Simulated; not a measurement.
**Hf2W in the C11b ordering: electron–phonon coupling and resistivity**

How good a conductor is Hf2W in the C11b ordering when only phonons scatter, and how much computing does the answer need?

Calculated with an electronic-structure code; DFT PBEsol, scalar-relativistic, plane waves, PAW.

The structure was built from a prototype and need not be the compound's stable phase.

## 1. Starting point

Symmetry: I4/mmm, No. 139, tetragonal system. The conventional cell has a = 3.433 Å, b = 3.433 Å, c = 10.298 Å, α = 90.00°, β = 90.00°, γ = 90.00°. Nearest to W lie 8 Hf at 2.97 Å. Nearest to Hf lie 4 W at 2.97 Å and 4 Hf at 2.97 Å. Farther neighbours are not listed.

As a file:

```cif
data_structure
_symmetry_space_group_name_H-M 'I4/mmm'
_symmetry_Int_Tables_number 139
_cell_length_a 3.4327
_cell_length_b 3.4327
_cell_length_c 10.2980
_cell_angle_alpha 90.000
_cell_angle_beta 90.000
_cell_angle_gamma 90.000
_cell_volume 121.34
loop_
_atom_site_label
_atom_site_type_symbol
_atom_site_symmetry_multiplicity
_atom_site_Wyckoff_symbol
_atom_site_fract_x
_atom_site_fract_y
_atom_site_fract_z
_atom_site_occupancy
W1 W 2 a 0.00000 0.00000 0.00000 1
Hf1 Hf 4 e 0.00000 0.00000 0.33333 1
```

## 2. Rough relaxation

The start is far from rest, so a relaxation with loose thresholds does the first part.

File input.yaml:

```yaml
crystal:
  lattice:
    - [3.43266, 0.0, 0.0]
    - [0.0, 3.43266, 0.0]
    - [1.71633, 1.71633, 5.14898]
  atoms:
    - { symbol: W, position: [0.0, 0.0, 0.0] }
    - { symbol: Hf, position: [0.66666667, 0.66666667, 0.66666667] }
    - { symbol: Hf, position: [0.33333333, 0.33333333, 0.33333333] }
kpoints:
  mp_grid: { grid: [6, 6, 6] }
hamiltonian:
  xc: pbesol
scf:
  occupations: { method: gaussian, width: 0.1 }
output:
  forces: true
  stress: true
  eigenvalues: true
relax:
  adjacent_minimum: "off"
  f_tol: 0.05
  max_steps: 80
  cell: { stress_tol: 0.5 }
```

Launch:

```sh
$ dft run input.yaml --threads 4 --pin off --max-ram 8192MiB --backend cpu --events-out ev --progress --plain --runs-dir out
```

Numbers of over 12 decimals in the logs are rounded to 6 here.

Output:

```text
The last accepted step is kept in <dir> (removed where the run ends without a failure and the disk answers)
Engine: dft, x86_64-unknown-linux-gnu
Pseudopotentials: kind: paw
Pseudopotential: W, paw, valence charge 14, recommended cutoff 420 eV (normal), W.paw
Pseudopotential: Hf, paw, valence charge 26, recommended cutoff 420 eV (normal), Hf.paw
Functional definition: PBEsol
  exchange = pbesol_x
  correlation = pbesol_c
Crystal: 3 atoms, lattice volume = 60.671 Å³
Basis set: ecut = 420 eV, 1185 PW (Γ), exchange–correlation on 48×48×80 points (8 copies of the dense FFT grid, shifted against one another)
Bands: 40, of which v1, the nominal top of the filled ones, is band 33 counted from 1 (32 counted from 0)
Symmetry: 16 space group operations
Space group: I4/mmm (ITA 139), of the structure as read, at distance tolerance 3.9e-5 Å
k-points: 30 of 216
Non-local potential: W, projectors of the file, l = 0: 3, l = 1: 2, l = 2: 2, l = 3: 1
Non-local potential: Hf, projectors of the file, l = 0: 3, l = 1: 2, l = 2: 2, l = 3: 3
PAW form: soft (Blöchl's): semilocal exchange-correlation on the pseudo side does not see the compensation charge
PAW frozen core: W, regenerated for the run's functional, and the local potential with it (the file was generated under x = pbe(κ = 0.804, μ = 0.219515), c = pbe(β = 0.066725))
PAW frozen core: Hf, regenerated for the run's functional, and the local potential with it (the file was generated under x = pbe(κ = 0.804, μ = 0.219515), c = pbe(β = 0.066725))
PAW one-centre angular grid: W, 590 points (default); XC on 64 Gauss nodes
PAW one-centre angular grid: Hf, 590 points (default); XC on 64 Gauss nodes
Initial density: superposition of atomic densities (neutral atoms: chi_scale 0, normalization atom), corrected by the library's trained network
Initial wavefunctions: pseudopotential atomic-orbital guess
Functional: x = pbesol(κ = 0.804, μ = 0.123457), c = pbesol(β = 0.046)
SCF iter   1: F=—  HF=-41451.708559 eV  |F-HF|=—  |Δ(HF+E_count)|=         —  Δρ=6.39e-3  dr2=3.05e-2  ethr=1.77e-3  ⟨swp⟩=5.0  Hψ=4529  notcnv=0
preconditioner: auto → Kerker (q_TF=auto, 2.767 Å⁻¹)  [metal: Δε(μ)=0.027 eV  Ē_g=15.574 eV  σ=0.100 eV  W_gap=0.15  n_scr=24 (ndim 8)  ℏωp=35.0 eV  f_vac=0.000  D(μ)=6.35/eV (n_scr^D=78)]
SCF iter   2: F=—  HF=-41451.704279 eV  |F-HF|=—  |Δ(HF+E_count)|=   4.28e-3  Δρ=3.54e-3  dr2=9.88e-3  ethr=4.63e-5  ⟨swp⟩=1.1  Hψ=1447  notcnv=0  defer=2
SCF iter   3: F=—  HF=-41451.702579 eV  |F-HF|=—  |Δ(HF+E_count)|=   1.70e-3  Δρ=8.83e-4  dr2=3.88e-4  ethr=1.50e-5  ⟨swp⟩=2.0  Hψ=1986  notcnv=0  defer=2
SCF iter   4: F=—  HF=-41451.702092 eV  |F-HF|=—  |Δ(HF+E_count)|=   4.87e-4  Δρ=4.64e-4  dr2=1.16e-4  ethr=5.88e-7  ⟨swp⟩=2.1  Hψ=2117  notcnv=0  defer=2
SCF iter   5: F=—  HF=-41451.702064 eV  |F-HF|=—  |Δ(HF+E_count)|=   2.83e-5  Δρ=9.34e-5  dr2=6.73e-6  ethr=1.76e-7  ⟨swp⟩=2.7  Hψ=1841  notcnv=0  defer=2
SCF iter   6: F=—  HF=-41451.702047 eV  |F-HF|=—  |Δ(HF+E_count)|=   1.67e-5  Δρ=1.83e-5  dr2=2.37e-7  ethr=1.02e-8  ⟨swp⟩=2.2  Hψ=1640  notcnv=0  defer=2
SCF iter   7: F=-41451.702047 eV  HF=-41451.702047 eV  |F-HF|=1.79e-8  |Δ(HF+E_count)|=   2.49e-8  Δρ=4.23e-6  dr2=8.26e-9  ethr=1.52e-10  ⟨swp⟩=9.3  Hψ=5733  notcnv=0
SCF 1 converged in 7 iterations: F = -41451.702047 eV  dr2 = 8.26e-9
  greatest PAW one-centre occupation: 1.000 electrons in one spin orbital (limit 2), on the W atom at site 0 (counted from 0), in its partial waves of l = 0
relax step   1: F+E_penalty+E_count = -41451.70204712 eV  Δ(F+E_penalty+E_count) = +0.000e0 eV  max|allowed force component| = 2.308e0 eV/Å  Δτ_max = 0.0000 Å  P = -9.930 GPa  Ω = 60.671 Å³  (7 SCF iters, dr2 threshold 1.00e-7 eV, accepted)
Crystal: 3 atoms, lattice volume = 56.586 Å³
Basis set: ecut = 420 eV, 1109 PW (Γ), exchange–correlation on 48×48×80 points (8 copies of the dense FFT grid, shifted against one another)
Initial density: handed on by an earlier stage of this run
Initial wavefunctions: those handed on with the density
SCF iter   1: F=—  HF=-41452.782746 eV  |F-HF|=—  |Δ(HF+E_count)|=         —  Δρ=4.49e-2  dr2=4.76e0  ethr=3.10e-3  ⟨swp⟩=7.6  Hψ=4954  notcnv=0
preconditioner: auto → Kerker (q_TF=auto, 2.799 Å⁻¹)  [metal: Δε(μ)=0.005 eV  Ē_g=18.218 eV  σ=0.100 eV  W_gap=0.03  n_scr=24 (ndim 8)  ℏωp=38.2 eV  f_vac=0.000  D(μ)=5.41/eV (n_scr^D=62)]
SCF iter   2: F=—  HF=-41452.392002 eV  |F-HF|=—  |Δ(HF+E_count)|=   3.91e-1  Δρ=2.48e-2  dr2=1.59e0  ethr=3.10e-3  ⟨swp⟩=2.0  Hψ=1581  notcnv=0  defer=48
SCF iter   3: F=—  HF=-41452.190289 eV  |F-HF|=—  |Δ(HF+E_count)|=   2.02e-1  Δρ=3.64e-3  dr2=9.75e-3  ethr=2.40e-3  ⟨swp⟩=2.2  Hψ=1502  notcnv=0  defer=48
SCF iter   4: F=—  HF=-41452.188995 eV  |F-HF|=—  |Δ(HF+E_count)|=   1.29e-3  Δρ=1.26e-3  dr2=9.51e-4  ethr=1.48e-5  ⟨swp⟩=2.1  Hψ=2107  notcnv=0  defer=45
SCF iter   5: F=—  HF=-41452.187762 eV  |F-HF|=—  |Δ(HF+E_count)|=   1.23e-3  Δρ=5.40e-4  dr2=2.83e-4  ethr=1.44e-6  ⟨swp⟩=2.1  Hψ=2118  notcnv=0  defer=45
SCF iter   6: F=—  HF=-41452.187647 eV  |F-HF|=—  |Δ(HF+E_count)|=   1.15e-4  Δρ=1.92e-4  dr2=2.02e-5  ethr=4.28e-7  ⟨swp⟩=2.0  Hψ=1764  notcnv=0  defer=45
SCF iter   7: F=—  HF=-41452.187643 eV  |F-HF|=—  |Δ(HF+E_count)|=   3.91e-6  Δρ=3.99e-5  dr2=9.87e-7  ethr=3.06e-8  ⟨swp⟩=2.0  Hψ=1367  notcnv=0  defer=45
SCF iter   8: F=-41452.187643 eV  HF=-41452.187643 eV  |F-HF|=3.95e-8  |Δ(HF+E_count)|=   2.06e-7  Δρ=7.38e-6  dr2=3.55e-8  ethr=4.55e-10  ⟨swp⟩=10.4  Hψ=5481  notcnv=0
SCF 2 converged in 8 iterations: F = -41452.187643 eV  dr2 = 3.55e-8
relax step   2: F+E_penalty+E_count = -41452.18764271 eV  Δ(F+E_penalty+E_count) = -4.856e-1 eV  max|allowed force component| = 7.705e-1 eV/Å  Δτ_max = 0.1950 Å  P = +4.824 GPa  Ω = 56.586 Å³  energy of the carried Pulay correction = +1.027e-3 eV  (8 SCF iters, dr2 threshold 3.00e-7 eV, accepted)
Crystal: 3 atoms, lattice volume = 58.469 Å³
Basis set: ecut = 420 eV, 1157 PW (Γ), exchange–correlation on 48×48×80 points (8 copies of the dense FFT grid, shifted against one another)
iter 1 solved again at ethr=2.19e-4 eV; its pass at ethr=3.10e-3 eV (dr2=1.45e-1 eV) is discarded
SCF iter   1: F=—  HF=-41452.252119 eV  |F-HF|=—  |Δ(HF+E_count)|=         —  Δρ=7.66e-3  dr2=1.44e-1  ethr=2.19e-4  ⟨swp⟩=1.1  Hψ=5827  notcnv=0
preconditioner: auto → Kerker (q_TF=auto, 2.784 Å⁻¹)  [metal: Δε(μ)=0.024 eV  Ē_g=18.207 eV  σ=0.100 eV  W_gap=0.13  n_scr=24 (ndim 8)  ℏωp=37.6 eV  f_vac=0.000  D(μ)=4.19/eV (n_scr^D=48)]
SCF iter   2: F=—  HF=-41452.239802 eV  |F-HF|=—  |Δ(HF+E_count)|=   1.23e-2  Δρ=4.33e-3  dr2=4.94e-2  ethr=2.19e-4  ⟨swp⟩=1.0  Hψ=1200  notcnv=0
SCF iter   3: F=—  HF=-41452.232931 eV  |F-HF|=—  |Δ(HF+E_count)|=   6.87e-3  Δρ=6.73e-4  dr2=4.09e-4  ethr=7.49e-5  ⟨swp⟩=2.0  Hψ=1549  notcnv=0
SCF iter   4: F=—  HF=-41452.232701 eV  |F-HF|=—  |Δ(HF+E_count)|=   2.30e-4  Δρ=5.01e-4  dr2=1.93e-4  ethr=6.19e-7  ⟨swp⟩=2.0  Hψ=2149  notcnv=0
SCF iter   5: F=—  HF=-41452.232618 eV  |F-HF|=—  |Δ(HF+E_count)|=   8.27e-5  Δρ=2.07e-4  dr2=3.79e-5  ethr=2.92e-7  ⟨swp⟩=2.0  Hψ=1796  notcnv=0
SCF iter   6: F=—  HF=-41452.232595 eV  |F-HF|=—  |Δ(HF+E_count)|=   2.30e-5  Δρ=4.21e-5  dr2=1.87e-6  ethr=5.75e-8  ⟨swp⟩=2.0  Hψ=2153  notcnv=0
SCF iter   7: F=-41452.232593 eV  HF=-41452.232593 eV  |F-HF|=8.48e-8  |Δ(HF+E_count)|=   1.99e-6  Δρ=1.01e-5  dr2=6.92e-8  ethr=4.55e-10  ⟨swp⟩=6.6  Hψ=5705  notcnv=0
SCF 3 converged in 7 iterations: F = -41452.232593 eV  dr2 = 6.92e-8
relax step   3: F+E_penalty+E_count = -41452.23259324 eV  Δ(F+E_penalty+E_count) = -4.495e-2 eV  max|allowed force component| = 2.115e-1 eV/Å  Δτ_max = 0.0304 Å  P = -1.606 GPa  Ω = 58.469 Å³  energy of the carried Pulay correction = +5.451e-4 eV  (7 SCF iters, dr2 threshold 3.00e-7 eV, accepted)
[...]
relax step   4: F+E_penalty+E_count = -41452.23722070 eV  Δ(F+E_penalty+E_count) = -4.627e-3 eV  max|allowed force component| = 6.384e-4 eV/Å  Δτ_max = 0.0084 Å  P = +0.097 GPa  Ω = 57.941 Å³  energy of the carried Pulay correction = +6.788e-4 eV  (6 SCF iters, dr2 threshold 3.00e-7 eV, accepted)
Initial wavefunctions: pseudopotential atomic-orbital guess (no wavefunctions were taken with the density)
iter 1 solved again at ethr=5.91e-9 eV; its pass at ethr=3.10e-3 eV (dr2=3.90e-6 eV) is discarded
SCF iter   1: F=—  HF=-41452.236431 eV  |F-HF|=—  |Δ(HF+E_count)|=         —  Δρ=7.21e-5  dr2=4.34e-7  ethr=5.91e-9  ⟨swp⟩=3.9  Hψ=7913  notcnv=0
preconditioner: auto → Kerker (q_TF=auto, 2.788 Å⁻¹)  [metal: Δε(μ)=0.008 eV  Ē_g=18.203 eV  σ=0.100 eV  W_gap=0.04  n_scr=24 (ndim 8)  ℏωp=37.8 eV  f_vac=0.000  D(μ)=4.59/eV (n_scr^D=54)]
SCF iter   2: F=—  HF=-41452.236442 eV  |F-HF|=—  |Δ(HF+E_count)|=   1.18e-5  Δρ=4.86e-5  dr2=5.60e-7  ethr=6.57e-10  ⟨swp⟩=3.0  Hψ=2513  notcnv=0
SCF iter   3: F=—  HF=-41452.236442 eV  |F-HF|=—  |Δ(HF+E_count)|=   1.14e-7  Δρ=2.76e-5  dr2=1.41e-7  ethr=6.57e-10  ⟨swp⟩=2.0  Hψ=1930  notcnv=0
SCF iter   4: F=—  HF=-41452.236442 eV  |F-HF|=—  |Δ(HF+E_count)|=   1.92e-8  Δρ=4.76e-6  dr2=5.69e-9  ethr=2.14e-10  ⟨swp⟩=3.0  Hψ=2201  notcnv=0
iter 5 did not close the SCF: its close was put off for the readings that it lacked (scf_convergence_deferred on its scf_iter line)
SCF iter   5: F=-41452.236442 eV  HF=-41452.236442 eV  |F-HF|=3.64e-10  |Δ(HF+E_count)|=  3.64e-10  Δρ=8.98e-7  dr2=2.35e-10  ethr=8.62e-12  ⟨swp⟩=2.0  Hψ=2161  notcnv=0
SCF iter   6: F=-41452.236442 eV  HF=-41452.236442 eV  |F-HF|=2.18e-11  |Δ(HF+E_count)|=  1.16e-10  Δρ=1.34e-7  dr2=1.29e-11  ethr=1.00e-12  ⟨swp⟩=2.5  Hψ=4421  notcnv=0
SCF 5 converged in 6 iterations: F = -41452.236442 eV  dr2 = 1.29e-11
relax step   5: F+E_penalty+E_count = -41452.23644218 eV  Δ(F+E_penalty+E_count) = +7.785e-4 eV  max|allowed force component| = 1.308e-3 eV/Å  Δτ_max = 0.0000 Å  P = +0.104 GPa  Ω = 57.941 Å³  stress off target by 1.46e-1 GPa  SCF on the basis re-selected at this cell (its energy is not comparable with the rows above)  (6 SCF iters)
basis re-selected at this cell: Δ(F+E_penalty+E_count) = +7.785e-4 eV, ΔP = +0.007 GPa vs the last step (what re-selecting the basis moved, of the pressure what is left beyond the Pulay correction that the steps carried, after the strain that the cell walked since its last selection, with what the two solves' SCF thresholds leave and, on support functions, any second-order correction that the steps lacked; it is no m [...]
SCF converged after 6 iterations
Free energy (F): -41452.236442 eV
Harris-Foulkes:  -41452.236442 eV  (|F-HF|=2.18e-11)
Internal energy: -41452.213497 eV  (E = F + TS)
E sigma→0 (E₀):  -41452.224970 eV
Entropy (-TS):   -0.022945 eV (-7.648 meV/atom)
Fermi energy:    20.884060 eV
--- Per-component energies (eV) ---
  E_band       = 67.590100
  E_kinetic    = 1303.813965
  E_local      = -10696.174395  (includes V_loc(G=0)·N_el)
  E_nonlocal   = -2471.165065
  E_hartree    = 4998.058240
  E_xc         = -861.737076
  E_vxc        = -772.014540  (∫ρ·V_xc dr)
  E_paw        = -22052.702648  (= ΣΔE_a)
  E_vpaw       = 2707.013779  (= ΣTr[D̂ρ^β])
  E_aug_tail   = -0.000057  (compensation charges beyond the density's cutoff)
  E_ewald      = -11675.030436
  E_core_change = 2.723975  (= ΣΔE_core)
  E_smearing   = -0.022945  (= −TS)
  E_closure    = 0.000000  (closes the sum)
  Σ components = -41452.236442   (vs F -41452.236442, Δ=0.00e0)
--- Forces (eV/Å), atoms counted from 1 ---
  atom   1  W     -0.00000000    -0.00000000     0.00000000
  atom   2  Hf     0.00000000     0.00000000    -0.00130844
  atom   3  Hf     0.00000000     0.00000000     0.00130844
  max |Σ_I F_I| component: 4.73e-30 eV/Å
--- Stress (GPa, compression-positive) ---
        0.083708       0.000000       0.000000
        0.000000       0.083708       0.000000
        0.000000       0.000000       0.145698
  P = ⅓ Tr σ = 0.1044 GPa (1.044 kbar)
--- Band table (eV; the first three rows and the last of 30) ---
  k-point 0: bands = [... 29 lower, 18.4376, 19.7321, 21.3082, 21.4499, 21.4499, 23.6098, 23.8428, 23.8428, ... 3 higher]
  k-point 1: bands = [... 29 lower, 18.1059, 20.1404, 21.3627, 21.4180, 21.4180, 22.9719, 22.9719, 24.1375, ... 3 higher]
  k-point 2: bands = [... 29 lower, 17.7017, 21.0731, 21.3558, 21.3558, 21.4837, 22.4191, 22.4191, 23.5658, ... 3 higher]
  k-point 29: bands = [... 29 lower, 19.5548, 19.6894, 19.8013, 20.1170, 21.5216, 22.2002, 23.8108, 24.1538, ... 3 higher]
--- Relaxed structure (4 steps of the walk, 4 accepted, 1 SCFs on fresh bases) ---
  F+E_penalty+E_count = -41452.23644218 eV   max|allowed force component| = 1.308e-3 eV/Å   (the final SCF, on the basis selected at the relaxed cell)
  cell:  # Å, volume = 57.9414 Å³
    - [3.360096, 0, 0.0]
    - [0, 3.360096, 0.0]
    - [1.680048, 1.680048, 5.131985]
  atoms:
    - { symbol: W, position: [7.861145529041778e-19, 7.86114552904177e-19, -1.5722291058083543e-18] }
    - { symbol: Hf, position: [0.649871, 0.649871, 0.700258] }
    - { symbol: Hf, position: [0.350129, 0.350129, 0.299742] }
```

It took 5 s on 4 threads of Intel Xeon Platinum 8375C at 2.90GHz (Ice Lake), shared host; peak memory 0.51 GiB; 17 s of CPU time.

Relaxation path:

| step | energy less that of the first step (eV) | largest force component (eV/Å) | pressure (GPa) | volume (Å³) |
| --- | --- | --- | --- | --- |
| 1 | 0.0000 | 2.3081 | -9.93 | 60.67 |
| 2 | -0.4856 | 0.7705 | 4.82 | 56.59 |
| 3 | -0.5305 | 0.2115 | -1.61 | 58.47 |
| 4 | -0.5352 | 0.0006 | 0.10 | 57.94 |
| 5* | -0.5344 | 0.0013 | 0.10 | 57.94 |

Relaxation steps marked * repeat the geometry before them on a plane-wave basis chosen anew for their cell, so energy and pressure can jump there.

The run keeps the 16 symmetry operations that it works with, so distortions that break them were not tested.

| conventional cell, symmetrised | before | after | change |
| --- | --- | --- | --- |
| a (Å) | 3.433 | 3.360 | -2.1 % |
| b (Å) | 3.433 | 3.360 | -2.1 % |
| c (Å) | 10.298 | 10.264 | -0.3 % |
| volume (Å³/atom) | 20.22 | 19.31 | -4.5 % |

The atoms that moved most (Å, as changes of fractional coordinates times the final cell):

| atom | dx | dy | dz | length |
| --- | --- | --- | --- | --- |
| Hf2 | 0.000 | 0.000 | 0.172 | 0.172 |
| Hf3 | 0.000 | 0.000 | -0.172 | 0.172 |

Final coordinates:

```xyz
3
Lattice="3.3601 0.0000 0.0000 0.0000 3.3601 0.0000 1.6800 1.6800 5.1320" Properties=species:S:1:pos:R:3 pbc="T T T"
W     0.0000    0.0000    0.0000
Hf    3.3601    3.3601    3.5937
Hf    1.6800    1.6800    1.5383
```

Numbers from this step:

- pressure: 0.1044 GPa
- volume per atom: 19.31 Å³
- metallic on mesh: yes
- gap on the k-mesh: 0 eV

The largest force is now 0.0013 eV/Å and the largest stress component 0.15 GPa.

[end of part 1 of 5]

[Logs are printed without paths, hosts, clocks, repeated set-up lines and the standing remarks that a program may print on its own settings, such as how far it seeks lower states.]

[Hosts, paths, dates, database ids (printed as entryN), source tags and the programs' standing remarks are cut or masked in the printed files.]
